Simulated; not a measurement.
# RuAl/GaN/RuAl: point defects in the barrier, part 5 of 7

Wanted: T(E) and conductance of RuAl/GaN/RuAl with and without defects. Both electrodes are RuAl B2(001) sqrt2 x sqrt2; the barrier is GaN rock salt(001) sqrt2 x sqrt2 (non-polar). In the first transport cell, after relaxation, the nearest pair of electrode and barrier is Ru–N at 2.16 Å, along the normal, at the lower face and Ru–N at 2.16 Å, along the normal, at the upper one. The defect repeats every 4.2 Å in its plane, so the defects form a dense ordered sheet. All share a net of side 4.243 Å, which strains the lower electrode by +0.0 % and the barrier by -0.6 %, against typed lattice constants near PBE's. The first steps treat the bulk electrodes alone.

PBE DFT, plane waves, PAW files (the session's first sound run).

So far, transmission at the Fermi level (a spin, zone mean): step 4 (T(E) of the junction, 76 atoms, inserted clean, spin none) 0.0752; step 5 (conductance, 76 atoms, inserted clean, spin none) 0.0449. Also channels of the lower lead: step 4 2.92; step 5 2.89.

The structure was built from a prototype and need not be the compound's stable phase.

**7. Transmission over a wide range of energy, inserted Mn on Ga in the middle, gap between the electrodes 10.67 Å**

This step: PBE DFT, plane waves, PAW files; ballistic transmission by layer matching between semi-infinite leads.

System of this step: RuAl/GaN/RuAl with Mn on Ga in the middle. The cell holds 76 atoms: 32 Ru, 28 Al, 8 N, 7 Ga and 1 Mn. Its edges and angles: a = 4.243 Å, b = 4.243 Å, c = 66.733 Å, α = 90.0°, β = 90.0°, γ = 90.0°. Regions: left electrode, 30 atoms (16 Ru and 14 Al); barrier, 16 atoms (8 N, 7 Ga and 1 Mn); right electrode, 30 atoms (16 Ru and 14 Al). Vacuum lies along c.

A wide window again for the changed junction, to set beside the clean one.

input.yaml reads:

```yaml
crystal:
  lattice:
    - [4.243, 0.0, 0.0]
    - [0.0, 4.243, 0.0]
    - [0.0, 0.0, 66.7334748034]
  atoms:
    - { symbol: Ru, position: [0.0, 0.0, 0.1048948825] }
    - { symbol: Ru, position: [0.5, 0.5, 0.1048948825] }
    - { symbol: Al, position: [0.5, 0.0, 0.1274353961] }
    - { symbol: Al, position: [0.0, 0.5, 0.1274353961] }
    - { symbol: Ru, position: [0.0, 0.0, 0.1499759096] }
    - { symbol: Ru, position: [0.5, 0.5, 0.1499759096] }
    - { symbol: Al, position: [0.5, 0.0, 0.1725164231] }
    - { symbol: Al, position: [0.0, 0.5, 0.1725164231] }
    - { symbol: Ru, position: [0.0, 0.0, 0.1950569367] }
    - { symbol: Ru, position: [0.5, 0.5, 0.1950569367] }
    - { symbol: Al, position: [0.5, 0.0, 0.2175974502] }
    - { symbol: Al, position: [0.0, 0.5, 0.2175974502] }
    - { symbol: Ru, position: [0.0, 0.0, 0.2401379637] }
    - { symbol: Ru, position: [0.5, 0.5, 0.2401379637] }
    - { symbol: Al, position: [0.5, 0.0, 0.2626784773] }
    - { symbol: Al, position: [0.0, 0.5, 0.2626784773] }
    - { symbol: Ru, position: [0.0, 0.0, 0.2852189908] }
    - { symbol: Ru, position: [0.5, 0.5, 0.2852189908] }
    - { symbol: Al, position: [0.5, 0.0, 0.3077595043] }
    - { symbol: Al, position: [0.0, 0.5, 0.3077595043] }
    - { symbol: Ru, position: [0.0, 0.0, 0.3303000179] }
    - { symbol: Ru, position: [0.5, 0.5, 0.3303000179] }
    - { symbol: Al, position: [0.5, 0.0, 0.3528405314] }
    - { symbol: Al, position: [0.0, 0.5, 0.3528405314] }
    - { symbol: Ru, position: [0.0, 0.0, 0.3753810449] }
    - { symbol: Ru, position: [0.5, 0.5, 0.3753810449] }
    - { symbol: Al, position: [0.5, 0.0, 0.3979215585] }
    - { symbol: Al, position: [0.0, 0.5, 0.3979215585] }
    - { symbol: Ru, position: [0.0, 0.0, 0.4200566219] }
    - { symbol: Ru, position: [0.5, 0.5, 0.4200566219] }
    - { symbol: "N", position: [0.0, 0.0, 0.4530183684] }
    - { symbol: "N", position: [0.5, 0.5, 0.4530183684] }
    - { symbol: Ga, position: [0.5, 0.0, 0.4454596242] }
    - { symbol: Ga, position: [0.0, 0.5, 0.4520884155] }
    - { symbol: "N", position: [0.5, 0.0, 0.487507966] }
    - { symbol: "N", position: [0.0, 0.5, 0.4844406763] }
    - { symbol: Ga, position: [0.0, 0.0, 0.4846264177] }
    - { symbol: Ga, position: [0.5, 0.5, 0.4846264177] }
    - { symbol: "N", position: [0.0, 0.0, 0.5169104784] }
    - { symbol: "N", position: [0.5, 0.5, 0.5169104784] }
    - { symbol: Mn, position: [0.5, 0.0, 0.5170246938], spin: 3.5 }
    - { symbol: Ga, position: [0.0, 0.5, 0.5167995249] }
    - { symbol: "N", position: [0.5, 0.0, 0.5471762533] }
    - { symbol: "N", position: [0.0, 0.5, 0.5479046745] }
    - { symbol: Ga, position: [0.0, 0.0, 0.5510735863] }
    - { symbol: Ga, position: [0.5, 0.5, 0.5510735863] }
    - { symbol: Ru, position: [0.5, 0.0, 0.5796250191] }
    - { symbol: Ru, position: [0.0, 0.5, 0.5801654452] }
    - { symbol: Al, position: [0.0, 0.0, 0.6020784415] }
    - { symbol: Al, position: [0.5, 0.5, 0.6020784415] }
    - { symbol: Ru, position: [0.5, 0.0, 0.6246189551] }
    - { symbol: Ru, position: [0.0, 0.5, 0.6246189551] }
    - { symbol: Al, position: [0.0, 0.0, 0.6471594686] }
    - { symbol: Al, position: [0.5, 0.5, 0.6471594686] }
    - { symbol: Ru, position: [0.5, 0.0, 0.6696999821] }
    - { symbol: Ru, position: [0.0, 0.5, 0.6696999821] }
    - { symbol: Al, position: [0.0, 0.0, 0.6922404957] }
    - { symbol: Al, position: [0.5, 0.5, 0.6922404957] }
    - { symbol: Ru, position: [0.5, 0.0, 0.7147810092] }
    - { symbol: Ru, position: [0.0, 0.5, 0.7147810092] }
    - { symbol: Al, position: [0.0, 0.0, 0.7373215227] }
    - { symbol: Al, position: [0.5, 0.5, 0.7373215227] }
    - { symbol: Ru, position: [0.5, 0.0, 0.7598620363] }
    - { symbol: Ru, position: [0.0, 0.5, 0.7598620363] }
    - { symbol: Al, position: [0.0, 0.0, 0.7824025498] }
    - { symbol: Al, position: [0.5, 0.5, 0.7824025498] }
    - { symbol: Ru, position: [0.5, 0.0, 0.8049430633] }
    - { symbol: Ru, position: [0.0, 0.5, 0.8049430633] }
    - { symbol: Al, position: [0.0, 0.0, 0.8274835769] }
    - { symbol: Al, position: [0.5, 0.5, 0.8274835769] }
    - { symbol: Ru, position: [0.5, 0.0, 0.8500240904] }
    - { symbol: Ru, position: [0.0, 0.5, 0.8500240904] }
    - { symbol: Al, position: [0.0, 0.0, 0.8725646039] }
    - { symbol: Al, position: [0.5, 0.5, 0.8725646039] }
    - { symbol: Ru, position: [0.5, 0.0, 0.8951051175] }
    - { symbol: Ru, position: [0.0, 0.5, 0.8951051175] }
magnetization:
  spin_polarized: true
kpoints:
  mp_grid: { grid: [6, 6, 1] }
scf:
  occupations: { method: fermi_dirac, width: 0.1 }
  max_iter: 150
hamiltonian:
  xc: pbe
output:
  transmission:
    kmesh: [8, 8]
    e_range: [-2.1, 2.1]
    de: 0.07
    leads: [[12, 16], [60, 64]]
  dos: { projected: true, e_range: [-6, 5], de: 0.05 }
  write_potential: true
  write_density: true
  volumetric_format: npy
  elf: true
```

The run is started by

```console
dft run input.yaml --threads 8 --pin off --max-ram 40960MiB --backend cuda --events-out ev --progress --plain --runs-dir out
```

Numbers of over 12 decimals in the logs are rounded to 6 here.

Output:

```text
[...]
Crystal: 76 atoms, lattice volume = 1201.406 Å³
Basis set: ecut = 420 eV, 23335 PW (Γ)
Bands: 449, of which v1, the nominal top of the filled ones, is band 371 counted from 1 (370 counted from 0)
Symmetry: 8 space group operations
[...]
k-points: 10 of 36
[...]
Starting moments: Σ|m| = 3.5 μB on 1 of 76 sites
[...]
SCF iter   1: F=—  HF=-236690.847849 eV  |F-HF|=—  |Δ(HF+E_count)|=         —  Δρ=6.13e-2 (↑6.10e-2 ↓6.13e-2)  dr2=2.52e3  dr2_m=2.02e-1  M=3.555 μB ∫|m|=3.850 μB  β_m=0.30  ethr=3.10e-3  ⟨swp⟩=8.2  Hψ=38038  notcnv=0  defer=269
[...]
SCF iter   6: F=—  HF=-236644.341164 eV  |F-HF|=—  |Δ(HF+E_count)|=   5.30e-2  Δρ=5.46e-4 (↑5.46e-4 ↓4.80e-4)  dr2=1.34e-1  dr2_m=9.41e-5  M=3.058 μB ∫|m|=3.852 μB  β_m=0.62  ethr=1.29e-4  ⟨swp⟩=2.0  Hψ=14147  notcnv=0  defer=597
[...]
SCF 1 converged in 15 iterations: F = -236644.340595 eV  dr2 = 2.50e-8
[...]
SCF converged after 15 iterations
[...]
--- Transmission ---
  basis      : 161 plane waves across, 63 finite elements along
  points     : 15, standing for a mesh of 8 x 8
  on the GPU : 15 up, 15 down of these points
[...]
channels       : 2.921875e0 up, 2.921875e0 down
[...]
crystal 1  : Ru2Al2, at the sites [60, 64], period 3.0084 Å, over 21.06 Å; its Hamiltonian steps by up to 16.9 meV
[...]
channels       : 2.921875e0 up, 2.921875e0 down
[...]
junction   : crystal 0 to crystal 1, 17.48 to 49.26 Å
    transmission   : 1.066596e-1 up, 1.118316e-1 down
[...]
```

The job ended after 56 s (1 × NVIDIA GB200 with 8 threads of Arm Neoverse V2, shared host; peak memory 6.6 GiB; 5.8 min of CPU time).

In the SCF lines HF is the Harris–Foulkes energy and dr2 the Hartree energy of the density residual, in eV; the loop may stop once dr2 is under the threshold and the program's other checks hold. Hψ counts applications of the Hamiltonian.

This step gave:

```
free energy                                : -236644.3406 eV
Fermi energy                               : 12.04 eV
magnetization                              : 2.992 μB
absolute magnetization                     : 3.915 μB
transmission at the Fermi level, spin up   : 0.1067
transmission at the Fermi level, spin down : 0.1118
potential step in the lower lead           : 17.4 meV
potential step in the upper lead           : 16.9 meV
```

Each spin. The transmission, zone mean by energy, zero at the Fermi level:

| energy (eV) | transmission, up | transmission, down |
| --- | --- | --- |
| -2.10 | 0.195 | 0.182 |
| -1.96 | 0.419 | 0.274 |
| -1.82 | 0.522 | 0.448 |
| -1.68 | 0.378 | 0.268 |
| -1.61 | 0.446 | 0.358 |
| -1.54 | 0.292 | 0.249 |
| -1.40 | 0.225 | 0.235 |
| -1.26 | 0.366 | 0.278 |
| -1.12 | 0.291 | 0.294 |
| -0.98 | 0.452 | 0.434 |
| -0.91 | 0.450 | 0.417 |
| -0.77 | 0.552 | 0.470 |
| -0.63 | 0.411 | 0.338 |
| -0.49 | 0.173 | 0.103 |
| -0.35 | 0.121 | 0.0922 |
| -0.21 | 0.119 | 0.0842 |
| -0.07 | 0.0686 | 0.103 |
| 0.00 | 0.107 | 0.112 |
| 0.07 | 0.134 | 0.0993 |
| 0.21 | 0.118 | 0.0532 |
| 0.35 | 0.0179 | 0.0548 |
| 0.49 | 0.00737 | 0.0786 |
| 0.63 | 0.00515 | 0.106 |
| 0.77 | 0.0180 | 0.139 |
| 0.91 | 0.0415 | 0.218 |
| 1.12 | 0.0872 | 0.190 |
| 1.26 | 0.0771 | 0.0917 |
| 1.40 | 0.0696 | 0.0173 |
| 1.54 | 0.0348 | 0.0110 |
| 1.68 | 0.0069 | 0.0150 |
| 1.82 | 0.00638 | 0.0464 |
| 1.96 | 0.0163 | 0.0541 |
| 2.10 | 0.0190 | 0.0894 |

Each spin. The open channels, zone mean by energy, zero at the Fermi level:

| energy (eV) | lower lead, up | upper lead, up | lower lead, down | upper lead, down |
| --- | --- | --- | --- | --- |
| -2.10 | 1.45 | 1.45 | 1.45 | 1.45 |
| -1.89 | 2.52 | 2.52 | 2.52 | 2.52 |
| -1.68 | 2.77 | 2.77 | 2.77 | 2.77 |
| -1.47 | 1.92 | 1.92 | 1.92 | 1.92 |
| -1.26 | 2.39 | 2.39 | 2.39 | 2.39 |
| -1.05 | 3.48 | 3.48 | 3.48 | 3.48 |
| -0.84 | 4.48 | 4.48 | 4.48 | 4.48 |
| -0.63 | 4.67 | 4.67 | 4.67 | 4.67 |
| -0.42 | 3.67 | 3.67 | 3.67 | 3.67 |
| -0.21 | 3.42 | 3.42 | 3.42 | 3.42 |
| 0.00 | 2.92 | 2.92 | 2.92 | 2.92 |
| 0.21 | 2.16 | 2.16 | 2.16 | 2.16 |
| 0.42 | 1.48 | 1.48 | 1.48 | 1.48 |
| 0.63 | 1.17 | 1.17 | 1.17 | 1.17 |
| 0.84 | 1.11 | 1.11 | 1.11 | 1.11 |
| 1.05 | 0.984 | 0.984 | 0.984 | 0.984 |
| 1.26 | 0.797 | 0.797 | 0.797 | 0.797 |
| 1.47 | 0.734 | 0.734 | 0.734 | 0.734 |
| 1.68 | 0.75 | 0.75 | 0.75 | 0.75 |
| 1.89 | 0.938 | 0.938 | 0.938 | 0.938 |
| 2.10 | 1.38 | 1.38 | 1.38 | 1.38 |

Transmission over k1 and k2. At 0.0000 eV from the Fermi level, spin up.

Values, 8 rows by 8 columns:
```
0.003 0.077 0.029 0.268 0.001 0.268 0.029 0.077
0.037 0.029 0.024 0.428 0.011 0.428 0.024 0.029
0.012 0.268 0.428 0.060 0.030 0.060 0.428 0.268
0.001 0.001 0.011 0.030 0.003 0.030 0.011 0.001
0.012 0.268 0.428 0.060 0.030 0.060 0.428 0.268
0.037 0.029 0.024 0.428 0.011 0.428 0.024 0.029
0.003 0.077 0.029 0.268 0.001 0.268 0.029 0.077
0.000 0.003 0.037 0.012 0.001 0.012 0.037 0.003
```
Columns: k1 (b1) from -0.5 to 0.375; rows upwards: k2 (b2) from -0.5 to 0.375.

Transmission over k1 and k2. At 0.0000 eV from the Fermi level, spin dn.

Ten even steps from '_' (0.00) to '@' (1.06):
```
________________
________________
______..@@..____
______@@..@@____
______..@@..____
________________
________________
________________
```
Columns: k1 (b1) from -0.5 to 0.375; rows upwards: k2 (b2) from -0.5 to 0.375.

Projected DOS an atom over height of the atomic layer and energy from the Fermi level. Layers: Ru2 Al2 Ru2 Al2 Ru2 Al2 Ru2 Al2 Ru2 Al2 Ru2 Al2 Ru2 Al2 Ru2 Ga2 N2 Ga2N2 MnGaN2 Ga2N2 Ru2 Al2 Ru2 Al2 Ru2 Al2 Ru2 Al2 Ru2 Al2 Ru2 Al2 Ru2 Al2 Ru2; projections on atoms miss part of the total, and the computed bands can run out at the top of the range; a column is the mean of 3 neighbouring layers, the last of those left over.

Ten even steps from '0' (0.09 states/eV) to '9' (2.09 states/eV), each cell a mean:
```
100000000002
100001000001
000000000000
011100011111
111110111111
123230123221
000000100000
200000200002
100000100001
512130212126
735360425357
959590459597
847460347376
636361446464
412121212123
535352335344
546362446363
334341234342
011111211110
000001100000
000011100000
222221132321
```
Columns: height of the atomic layer (Å) from 8.5 to 59.0 (not evenly spaced); rows upwards: energy from the Fermi level (eV) from -6 to 5.

At the Fermi level the transmission is 0.11 (up) and 0.11 (down), as a zone mean for one spin on this coarse mesh. At the Fermi level the layers of this cell's barrier hold from 0.08 to 0.38 states an eV and atom: none is empty there, through tails of the electrodes' states or through bands of its own. In the worse lead the potential repeats within 17 meV, which the program lets pass.

**8. Conductance on a fine mesh, inserted Mn on Ga in the middle, gap between the electrodes 10.67 Å**

The conductance of the changed junction, on the mesh and energies of the first conductance run.

input.yaml: that of step 7 with these lines changed.

```diff
@@ -93,10 +93,5 @@
   transmission:
-    kmesh: [8, 8]
-    e_range: [-2.1, 2.1]
-    de: 0.07
+    kmesh: [14, 14]
+    e_range: [-0.26, 0.27]
+    de: 0.0375
     leads: [[12, 16], [60, 64]]
-  dos: { projected: true, e_range: [-6, 5], de: 0.05 }
-  write_potential: true
-  write_density: true
-  volumetric_format: npy
-  elf: true
```

Output:

```text
[...]
Crystal: 76 atoms, lattice volume = 1201.406 Å³
Basis set: ecut = 420 eV, 23335 PW (Γ)
Bands: 449, of which v1, the nominal top of the filled ones, is band 371 counted from 1 (370 counted from 0)
Symmetry: 8 space group operations
[...]
k-points: 10 of 36
[...]
Starting moments: Σ|m| = 3.5 μB on 1 of 76 sites
[...]
SCF iter   1: F=—  HF=-236690.847849 eV  |F-HF|=—  |Δ(HF+E_count)|=         —  Δρ=6.13e-2 (↑6.10e-2 ↓6.13e-2)  dr2=2.52e3  dr2_m=2.02e-1  M=3.555 μB ∫|m|=3.850 μB  β_m=0.30  ethr=3.10e-3  ⟨swp⟩=8.2  Hψ=38038  notcnv=0  defer=269
[...]
SCF iter   6: F=—  HF=-236644.341164 eV  |F-HF|=—  |Δ(HF+E_count)|=   5.30e-2  Δρ=5.46e-4 (↑5.46e-4 ↓4.80e-4)  dr2=1.34e-1  dr2_m=9.41e-5  M=3.058 μB ∫|m|=3.852 μB  β_m=0.62  ethr=1.29e-4  ⟨swp⟩=2.0  Hψ=14147  notcnv=0  defer=597
[...]
SCF 1 converged in 15 iterations: F = -236644.340595 eV  dr2 = 2.50e-8
[...]
SCF converged after 15 iterations
[...]
--- Transmission ---
  basis      : 161 plane waves across, 62 finite elements along
  points     : 36, standing for a mesh of 14 x 14
  on the GPU : 36 up, 36 down of these points
[...]
filled         : 13.6 meV over the level at which it is neutral
    channels       : 2.892857e0 up, 2.892857e0 down
[...]
filled         : 13.7 meV over the level at which it is neutral
    channels       : 2.892857e0 up, 2.892857e0 down
[...]
junction   : crystal 0 to crystal 1, 17.48 to 49.26 Å
    transmission   : 5.147511e-2 up, 9.907036e-2 down
[...]
resistance     : 2.7553e-2 Ω µm² beyond half of each lead's own
```

Elapsed: 93 s, on 1 × NVIDIA GB200 with 8 threads; peak memory 2.4 GiB.

Numbers from this step:

```yaml
transmission_at_the_fermi_level_spin_up: 0.05148
transmission_at_the_fermi_level_spin_down: 0.09907
junction_conductance: 3.52e13 S/m²
error_estimates_by_source_in_the_log_s_order: 3, 7.6, 27.7, 58, 4.1 %
resistance_area_product_beyond_the_leads: 0.02755 Ω um²
```

Each spin. Table of transmission, zone mean by energy, zero at the Fermi level:

| energy (eV) | transmission, up | transmission, down |
| --- | --- | --- |
| -0.260 | 0.152 | 0.142 |
| -0.223 | 0.103 | 0.0797 |
| -0.185 | 0.0675 | 0.0738 |
| -0.147 | 0.0725 | 0.0764 |
| -0.110 | 0.0848 | 0.0739 |
| -0.072 | 0.0454 | 0.0781 |
| -0.035 | 0.0442 | 0.103 |
| 0.003 | 0.0515 | 0.0991 |
| 0.040 | 0.0732 | 0.105 |
| 0.077 | 0.0945 | 0.118 |
| 0.115 | 0.102 | 0.120 |
| 0.152 | 0.0706 | 0.108 |
| 0.190 | 0.0529 | 0.0873 |
| 0.228 | 0.0307 | 0.0587 |
| 0.265 | 0.0467 | 0.0384 |

Each spin. The open channels, zone mean by energy, zero at the Fermi level:

| energy (eV) | lower lead, up | upper lead, up | lower lead, down | upper lead, down |
| --- | --- | --- | --- | --- |
| -0.260 | 3.55 | 3.55 | 3.55 | 3.55 |
| -0.223 | 3.46 | 3.46 | 3.46 | 3.46 |
| -0.185 | 3.42 | 3.42 | 3.42 | 3.42 |
| -0.147 | 3.38 | 3.38 | 3.38 | 3.38 |
| -0.110 | 3.22 | 3.22 | 3.22 | 3.22 |
| -0.072 | 3.12 | 3.12 | 3.12 | 3.12 |
| -0.035 | 3.06 | 3.06 | 3.06 | 3.06 |
| 0.003 | 2.89 | 2.89 | 2.89 | 2.89 |
| 0.040 | 2.73 | 2.73 | 2.73 | 2.73 |
| 0.077 | 2.63 | 2.63 | 2.63 | 2.63 |
| 0.115 | 2.50 | 2.50 | 2.50 | 2.50 |
| 0.152 | 2.36 | 2.36 | 2.36 | 2.36 |
| 0.190 | 2.15 | 2.15 | 2.15 | 2.15 |
| 0.228 | 2.01 | 2.01 | 2.01 | 2.01 |
| 0.265 | 1.87 | 1.87 | 1.87 | 1.87 |

Transmission over k1 and k2. At 0.0025 eV from the Fermi level, spin up.

Values, 14 rows by 14 columns:
```
0.002 0.005 0.009 0.095 0.041 0.004 0.001 0.002 0.001 0.004 0.041 0.095 0.009 0.005
0.003 0.009 0.095 0.023 0.035 0.165 0.006 0.001 0.006 0.165 0.035 0.023 0.095 0.009
0.003 0.095 0.023 0.019 0.029 0.107 0.013 0.011 0.013 0.107 0.029 0.019 0.023 0.095
0.001 0.041 0.035 0.029 0.035 0.171 0.017 0.008 0.017 0.171 0.035 0.029 0.035 0.041
0.006 0.004 0.165 0.107 0.171 0.139 0.146 0.389 0.146 0.139 0.171 0.107 0.165 0.004
0.000 0.001 0.006 0.013 0.017 0.146 0.039 0.038 0.039 0.146 0.017 0.013 0.006 0.001
0.001 0.002 0.001 0.011 0.008 0.389 0.038 0.003 0.038 0.389 0.008 0.011 0.001 0.002
0.000 0.001 0.006 0.013 0.017 0.146 0.039 0.038 0.039 0.146 0.017 0.013 0.006 0.001
0.006 0.004 0.165 0.107 0.171 0.139 0.146 0.389 0.146 0.139 0.171 0.107 0.165 0.004
0.001 0.041 0.035 0.029 0.035 0.171 0.017 0.008 0.017 0.171 0.035 0.029 0.035 0.041
0.003 0.095 0.023 0.019 0.029 0.107 0.013 0.011 0.013 0.107 0.029 0.019 0.023 0.095
0.003 0.009 0.095 0.023 0.035 0.165 0.006 0.001 0.006 0.165 0.035 0.023 0.095 0.009
0.002 0.005 0.009 0.095 0.041 0.004 0.001 0.002 0.001 0.004 0.041 0.095 0.009 0.005
0.000 0.002 0.003 0.003 0.001 0.006 0.000 0.001 0.000 0.006 0.001 0.003 0.003 0.002
```
Columns: k1 (b1) from -0.5 to 0.429; rows upwards: k2 (b2) from -0.5 to 0.429.

Transmission over k1 and k2. At 0.0025 eV from the Fermi level, spin dn.

Ten even steps from '0' (0.00) to '9' (1.06):
```
00010000000100
00000000000000
01000000000001
00000020200000
00000159510000
00002531352000
00000911190000
00002531352000
00000159510000
00000020200000
01000000000001
00000000000000
00010000000100
00000000000000
```
Columns: k1 (b1) from -0.5 to 0.429; rows upwards: k2 (b2) from -0.5 to 0.429.

G = 3.5e13 S/m² (1/G = 0.0284 Ω µm²), 1.5 times the clean junction, a change inside the error estimates. The largest error estimate is 58 %, from the leads' potential steps. In the worse lead the potential repeats within 17 meV, which the program lets pass, though it still puts 58 % of error on the junction's conductance through them.

(Part 5 of 7 ends here.)

[Logs are printed without paths, hosts, clocks, repeated set-up lines and the standing remarks that a program may print on its own settings, such as how far it seeks lower states.]

[Hosts, paths, dates, database ids (printed as entryN), source tags and the programs' standing remarks are cut or masked in the printed files.]
